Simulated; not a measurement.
**Meshes and cutoff for the phonons of Sr2C (model cell, started as antifluorite)**

How do the frequencies of Sr2C (model cell, started as antifluorite) move with q mesh, k mesh and cutoff?

Calculated with an electronic-structure code; DFT PBEsol, scalar-relativistic, plane waves, PAW.

This is a report of a sequence of runs, with most program output left out.

The structure was built from a prototype and need not be the compound's stable phase.

## 1. Set-up

The structure is cubic, space group Fm-3m (No. 225). Conventional cell: a = 6.614 Å, b = 6.614 Å, c = 6.614 Å, α = 90.00°, β = 90.00°, γ = 90.00°. Nearest to C lie 8 Sr at 2.86 Å. Nearest to Sr lie 4 C at 2.86 Å. Farther neighbours are not listed.

## 2. Tight relaxation

Phonons need a cell at rest on their own settings, so the relaxation is repeated with tight tolerances on forces and stress on the k mesh and occupations of the first response run.

File input.yaml:

```yaml
crystal:
  lattice:
    - [0.0, 3.3068311897, 3.3068311897]
    - [3.3068311897, 0.0, 3.3068311897]
    - [3.3068311897, 3.3068311897, 0.0]
  atoms:
    - { symbol: C, position: [0.0, 0.0, 0.0] }
    - { symbol: Sr, position: [0.25, 0.25, 0.25] }
    - { symbol: Sr, position: [0.75, 0.75, 0.75] }
kpoints:
  mp_grid: { grid: [12, 12, 12] }
hamiltonian:
  xc: pbesol
scf:
  occupations: { method: methfessel_paxton, width: 0.2 }
output:
  forces: true
  stress: true
  eigenvalues: true
relax:
  adjacent_minimum: "off"
  f_tol: 0.001
  max_steps: 60
  cell: { stress_tol: 0.01 }
```

Command:

```console
dft run input.yaml --threads 8 --pin off --max-ram 14336MiB --backend cpu --events-out ev --progress --plain --runs-dir out
```

It took 3.6 s on 8 threads of Arm Neoverse V1, shared host; peak memory 0.44 GiB.

Little changed from the start: no atom moved by 0.005 Å and no cell edge by 0.1 %.

This step gave:

- pressure: 8.75e-4 GPa
- volume per atom: 24.15 Å³
- gap on the k-mesh: 0 eV

The forces vanish by symmetry and the pressure is 0.001 GPa, within the tolerances set. The cell now holds 24.15 Å³/atom.

## 3. Response at finite wavevector

Stability and thermal properties need the whole zone. Linear response on a 4×4×4 q mesh gives force constants as far as a supercell of that size would.

File input.yaml:

```yaml
crystal:
  lattice:
    - [0.0, 3.3086757633, 3.3086757633]
    - [3.3086757633, 0.0, 3.3086757633]
    - [3.3086757633, 3.3086757633, 0.0]
  atoms:
    - { symbol: C, position: [0.0, 0.0, 0.0] }
    - { symbol: Sr, position: [0.25, 0.25, 0.25] }
    - { symbol: Sr, position: [0.75, 0.75, 0.75] }
kpoints:
  mp_grid: { grid: [12, 12, 12] }
hamiltonian:
  xc: pbesol
scf:
  occupations: { method: methfessel_paxton, width: 0.2 }
output:
  eigenvalues: true
phonons:
  method: dfpt
  qmesh: [4, 4, 4]
  temperatures: { t_max: 1000, t_step: 50 }
  qpath:
    path:
      - [[0.0, 0.0, 0.0], [0.5, 0.0, 0.5], [0.625, 0.25, 0.625]]
      - [[0.375, 0.375, 0.75], [0.0, 0.0, 0.0], [0.5, 0.5, 0.5], [0.5, 0.25, 0.75], [0.5, 0.0, 0.5]]
    npoints: 10
```

Wall time 4.3 min (8 threads); peak memory 4.2 GiB.

This step gave:

* sum-rule residual before enforcement: 6.59e-6 eV/Å²
* lowest frequency on the path: -39.48 cm⁻¹
* point group: m-3m
* highest frequency on the path or at a solved wavevector: 331 cm⁻¹
* highest optical mode at the zone centre (no LO-TO term): 203.1 cm⁻¹
* lowest optical zone-centre mode: 127.7 cm⁻¹
* lowest mode on the q mesh (acoustic modes at Γ apart): -39.48 cm⁻¹

Frequencies (cm⁻¹) solved at each irreducible wavevector; negative means imaginary. Frequencies by wavevector, by row:

```csv
q in reciprocal lattice units,star,mode 1,mode 2,mode 3,mode 4,mode 5,mode 6,mode 7,mode 8,mode 9
0 0 0,1,0,0,0,127.7,127.7,127.7,203.1,203.1,203.1
0 0 0.25,8,61.3,61.3,68,121.8,123.3,123.3,201.3,201.3,262.6
0 0 -0.5,4,96.2,99.5,99.5,116.3,116.3,125.5,191.3,191.3,319.9
0 0.25 0.25,6,30.9,30.9,88.3,114.8,126.4,126.4,200.3,200.3,276.3
0 0.25 -0.5,24,46.5,68,69.7,124.2,127,149.9,178.3,223.5,306.9
0 0.25 -0.25,12,37.7,95.3,101,111.8,112.2,146.4,171,248.2,289.1
0 -0.5 -0.5,3,-39.5,51.3,51.3,101.5,101.5,162.1,175.3,175.3,331
0.25 -0.5 -0.25,6,-18,38.7,105.7,105.7,121,160.3,180.1,277.2,277.2
```

Interpolated from a 4×4×4 q mesh. Phonon branches along the path, in cm⁻¹:

```csv
point,branch 1,branch 2,branch 3,branch 4,branch 5,branch 6,branch 7,branch 8,branch 9
Γ,0,0,0,128,128,128,203,203,203
halfway,31,31,88,115,126,126,200,200,276
X,-40,51,51,102,102,162,175,175,331
halfway,-36,56,57,107,115,162,173,190,327
U,-22,68,70,118,126,161,168,233,311
jump to K,-22,68,70,118,126,161,168,233,311
halfway,37,88,91,107,113,138,186,222,276
Γ,0,0,0,128,128,128,203,203,203
halfway,61,61,68,122,123,123,201,201,263
L,96,100,100,116,116,126,191,191,320
halfway,54,66,102,110,133,147,176,245,300
W,-18,39,106,106,121,160,180,277,277
halfway,-32,47,73,111,119,162,177,205,321
X,-40,51,51,102,102,162,175,175,331
```

Symmetry leaves 8 wavevectors to solve. The lowest mode among them, the acoustic zeros apart, lies at q = (0, -0.5, -0.5) and is imaginary, 39.5i cm⁻¹, so the energy falls along it.

## 4. Another q mesh, q mesh 2×2×2

The q mesh is changed to 2×2×2, to see how far the force constants must reach.

Changes to input.yaml since step 3:

```diff
@@ -19,3 +19,3 @@
   method: dfpt
-  qmesh: [4, 4, 4]
+  qmesh: [2, 2, 2]
   temperatures: { t_max: 1000, t_step: 50 }
```

It took 39 s on 8 threads; peak memory 1.5 GiB.

Frequencies (cm⁻¹) solved at each irreducible wavevector; negative means imaginary. Frequencies by wavevector, by row:

```csv
q in reciprocal lattice units,star,mode 1,mode 2,mode 3,mode 4,mode 5,mode 6,mode 7,mode 8,mode 9
0 0 0,1,0,0,0,127.7,127.7,127.7,203.1,203.1,203.1
0 0 -0.5,4,96.2,99.5,99.5,116.3,116.3,125.5,191.3,191.3,319.9
0 -0.5 -0.5,3,-39.5,51.3,51.3,101.5,101.5,162.1,175.3,175.3,331
```

## 5. Another q mesh, q mesh 3×3×3

The q mesh is changed to 3×3×3, to see how far the force constants must reach.

Changes to input.yaml since step 4:

```diff
@@ -19,3 +19,3 @@
   method: dfpt
-  qmesh: [2, 2, 2]
+  qmesh: [3, 3, 3]
   temperatures: { t_max: 1000, t_step: 50 }
```

Wall time 1.8 min (8 threads); peak memory 2.5 GiB; 14 min of CPU time.

Numbers from this step:

```
lowest frequency on the path                            : -44.04 cm⁻¹
highest frequency on the path or at a solved wavevector : 338.5 cm⁻¹
lowest mode on the q mesh (acoustic modes at Γ apart)   : 14.87 cm⁻¹
```

## 6. Another k mesh, k-mesh 4×4×4, q mesh 2×2×2

The k mesh is changed to 4×4×4 on a small fixed q mesh, to find the coarsest that serves.

Changes to input.yaml since step 5:

```diff
@@ -10,3 +10,3 @@
 kpoints:
-  mp_grid: { grid: [12, 12, 12] }
+  mp_grid: { grid: [4, 4, 4] }
 hamiltonian:
@@ -19,3 +19,3 @@
   method: dfpt
-  qmesh: [3, 3, 3]
+  qmesh: [2, 2, 2]
   temperatures: { t_max: 1000, t_step: 50 }
```

It took 5 s on 8 threads; peak memory 0.54 GiB; 30 s of CPU time.

The run finished; it serves as a test, and its numbers are not taken as the result.

## 7. Another k mesh, k-mesh 6×6×6, q mesh 2×2×2

The k mesh is changed to 6×6×6 on a small fixed q mesh, to find the coarsest that serves.

Changes to input.yaml since step 6:

```diff
@@ -10,3 +10,3 @@
 kpoints:
-  mp_grid: { grid: [4, 4, 4] }
+  mp_grid: { grid: [6, 6, 6] }
 hamiltonian:
```

Run time: 8.1 s. Hardware: 8 threads; peak memory 0.59 GiB.

The run finished; it serves as a test, and its numbers are not taken as the result.

## 8. Another k mesh, k-mesh 8×8×8, q mesh 2×2×2

The k mesh is changed to 8×8×8 on a small fixed q mesh, to find the coarsest that serves.

Changes to input.yaml since step 7:

```diff
@@ -10,3 +10,3 @@
 kpoints:
-  mp_grid: { grid: [6, 6, 6] }
+  mp_grid: { grid: [8, 8, 8] }
 hamiltonian:
```

Wall time 14 s (8 threads); peak memory 0.78 GiB.

The highest optical mode at the zone centre (no LO-TO term) is 201.5 cm⁻¹, -1.6 cm⁻¹ against the base run.

## 9. Another k mesh, q mesh 2×2×2

The k mesh is changed to 12×12×12 on a small fixed q mesh, to find the coarsest that serves.

Changes to input.yaml since step 8:

```diff
@@ -10,3 +10,3 @@
 kpoints:
-  mp_grid: { grid: [8, 8, 8] }
+  mp_grid: { grid: [12, 12, 12] }
 hamiltonian:
```

It took 39 s on 8 threads; peak memory 1.5 GiB; 4.8 min of CPU time.

The highest optical mode at the zone centre (no LO-TO term) is 203.1 cm⁻¹, +0.0 cm⁻¹ against the base run.

## 10. Another k mesh, k-mesh 18×18×18, q mesh 2×2×2

The k mesh is changed to 18×18×18 on a small fixed q mesh, to find the coarsest that serves.

Changes to input.yaml since step 9:

```diff
@@ -10,3 +10,3 @@
 kpoints:
-  mp_grid: { grid: [12, 12, 12] }
+  mp_grid: { grid: [18, 18, 18] }
 hamiltonian:
```

Wall time 1.9 min (8 threads); peak memory 3.9 GiB; 14 min of CPU time.

Frequencies (cm⁻¹) solved at each irreducible wavevector; negative means imaginary. Frequencies by wavevector, by row:

```csv
q in reciprocal lattice units,star,mode 1,mode 2,mode 3,mode 4,mode 5,mode 6,mode 7,mode 8,mode 9
0 0 0,1,0,0,0,127.7,127.7,127.7,203,203,203
0 0 -0.5,4,96.2,99.5,99.5,116.3,116.3,125.5,191.2,191.2,319.8
0 -0.5 -0.5,3,-39.5,51.3,51.3,101.3,101.3,161.9,175.3,175.3,330.9
```

The highest optical mode at the zone centre (no LO-TO term) is 203.0 cm⁻¹, -0.1 cm⁻¹ against the base run.

## 11. The series together

Times are for 8 threads of Arm Neoverse V1, shared host. The series side by side:

```csv
no.,k-mesh,lowest mode on the q mesh (acoustic modes at Γ apart) (cm⁻¹),highest frequency on the path or at a solved wavevector (cm⁻¹),time,memory (GiB)
1,8×8×8,-40.01,331,14 s,0.78
2,12×12×12,-39.48,331,39 s,1.5
3,18×18×18,-39.47,330.9,1.9 min,3.9
```

The runs together. Table of phonon density of states by wavenumber; read off at these points; values in 1/cm⁻¹/cell:

```csv
wavenumber (cm⁻¹),8×8×8,12×12×12,18×18×18
-40.0,4.7e-4,-,-
-20.0,0.00164,0.00157,0.00156
0.0,0.00185,0.00180,0.0018
20.0,0.00583,0.00579,0.00576
40.0,0.0366,0.0361,0.0360
47.5,0.0462,0.046,0.0461
60.0,0.0372,0.0374,0.0375
80.0,0.0366,0.0366,0.0366
97.5,0.0618,0.0620,0.0621
100.0,0.0369,0.0368,0.0368
120.0,0.102,0.101,0.101
127.5,0.107,0.109,0.109
140.0,0.0287,0.0292,0.0293
160.0,0.00867,0.00880,0.00847
177.5,0.0672,0.0581,0.0592
180.0,0.0550,0.0547,0.0549
200.0,0.0401,0.0417,0.0416
220.0,0.0146,0.0151,0.0150
240.0,0.0102,0.0105,0.0105
260.0,0.00358,0.00377,0.00374
280.0,0.0178,0.0179,0.0179
297.5,0.0273,0.0276,0.0276
300.0,0.0240,0.0241,0.0240
320.0,0.00512,0.00500,0.00494
```

The runs together, line C. Partial phonon density of states, C against wavenumber; read off at these points; values in 1/cm⁻¹/cell:

```csv
wavenumber (cm⁻¹),8×8×8,12×12×12,18×18×18
-20.0,0,0,0
0.0,1.0e-5,8.8e-6,8.8e-6
20.0,1.7e-4,1.7e-4,1.7e-4
40.0,0.00105,1.0e-3,1.0e-3
60.0,9.0e-4,8.6e-4,8.7e-4
80.0,5.2e-4,5.1e-4,5.1e-4
100.0,0.00162,9.9e-4,0.00102
120.0,0.00945,0.00880,0.00887
140.0,5.6e-4,6.1e-4,6.0e-4
160.0,1.5e-4,1.3e-4,1.2e-4
180.0,0.0428,0.0431,0.0431
197.2,0.0368,0.0360,0.0362
200.0,0.0363,0.0371,0.0372
220.0,0.0167,0.0168,0.0169
240.0,0.00881,0.00967,0.00953
260.0,0.00460,0.00484,0.00482
280.0,0.0163,0.0165,0.0165
297.4,0.0266,0.0269,0.0269
300.0,0.0230,0.0232,0.0231
320.0,0.00568,0.00548,0.00546
340.0,0,3.8e-7,0
```

## 12. Another cutoff, cutoff 170 eV, q mesh 2×2×2

The cutoff is set to 170 eV on a small fixed q mesh.

Changes to input.yaml since step 10:

```diff
@@ -10,3 +10,3 @@
 kpoints:
-  mp_grid: { grid: [18, 18, 18] }
+  mp_grid: { grid: [12, 12, 12] }
 hamiltonian:
@@ -26 +26,3 @@
     npoints: 10
+basis:
+  ecutwfc: 170
```

Wall time 12 s (8 threads); peak memory 0.78 GiB.

The run finished; it serves as a test, and its numbers are not taken as the result.

## 13. Another cutoff, cutoff 230 eV, q mesh 2×2×2

The cutoff is set to 230 eV on a small fixed q mesh.

Changes to input.yaml since step 12:

```diff
@@ -27,2 +27,2 @@
 basis:
-  ecutwfc: 170
+  ecutwfc: 230
```

Elapsed: 17 s, on 8 threads; peak memory 0.9 GiB; 1.9 min of CPU time.

The run finished; it serves as a test, and its numbers are not taken as the result.

## 14. Another cutoff, cutoff 290 eV, q mesh 2×2×2

The cutoff is set to 290 eV on a small fixed q mesh.

Changes to input.yaml since step 13:

```diff
@@ -27,2 +27,2 @@
 basis:
-  ecutwfc: 230
+  ecutwfc: 290
```

The job ended after 24 s (8 threads; peak memory 1.1 GiB; 2.9 min of CPU time).

The run finished; it serves as a test, and its numbers are not taken as the result.

## 15. Another cutoff, cutoff 360 eV, q mesh 2×2×2

The cutoff is set to 360 eV on a small fixed q mesh.

Changes to input.yaml since step 14:

```diff
@@ -27,2 +27,2 @@
 basis:
-  ecutwfc: 290
+  ecutwfc: 360
```

Wall time 28 s (8 threads); peak memory 1.3 GiB.

Frequencies (cm⁻¹) solved at each irreducible wavevector; negative means imaginary. Frequencies by wavevector, by row:

```csv
q in reciprocal lattice units,star,mode 1,mode 2,mode 3,mode 4,mode 5,mode 6,mode 7,mode 8,mode 9
0 0 0,1,0,0,0,127.8,127.8,127.8,204.4,204.4,204.4
0 0 -0.5,4,96.4,99.6,99.6,116.4,116.4,125.6,192.4,192.4,320.1
0 -0.5 -0.5,3,-39.2,51.6,51.6,102.8,102.8,162.1,175.4,175.4,331.2
```

The highest optical mode at the zone centre (no LO-TO term) is 204.4 cm⁻¹, +1.3 cm⁻¹ against the base run.

## 16. Another cutoff, cutoff 550 eV, q mesh 2×2×2

The cutoff is set to 550 eV on a small fixed q mesh.

Changes to input.yaml since step 15:

```diff
@@ -27,2 +27,2 @@
 basis:
-  ecutwfc: 360
+  ecutwfc: 550
```

Wall time 52 s (8 threads); peak memory 2 GiB; 6.5 min of CPU time.

The highest optical mode at the zone centre (no LO-TO term) is 202.9 cm⁻¹, -0.2 cm⁻¹ against the base run.

## 17. Cost and result by level

Times are for 8 threads of Arm Neoverse V1, shared host. The runs compared:

```csv
no.,run,lowest frequency on the path (cm⁻¹),zero point energy (eV/cell),share of modes left out,highest frequency on the path or at a solved wavevector (cm⁻¹),highest optical mode at the zone centre (no LO-TO term) (cm⁻¹),time,memory (GiB)
1,dispersion,-39.48,0.07868,0.01318,331,203.1,4.3 min,4.2
2,q series,-39.48,0.07844,0.007487,331,203.1,39 s,1.5
3,q series,-44.04,0.07879,0.01623,338.5,203.1,1.8 min,2.5
4,cut series,-39.20,0.07864,0.007161,331.2,204.4,28 s,1.3
5,cut series,-39.56,0.07838,0.008138,330.8,202.9,52 s,2.0
```

(Continued in part 2 of 2.)

[Logs are printed without paths, hosts, clocks, repeated set-up lines and the standing remarks that a program may print on its own settings, such as how far it seeks lower states.]

[Hosts, paths, dates, database ids (printed as entryN), source tags and the programs' standing remarks are cut or masked in the printed files.]
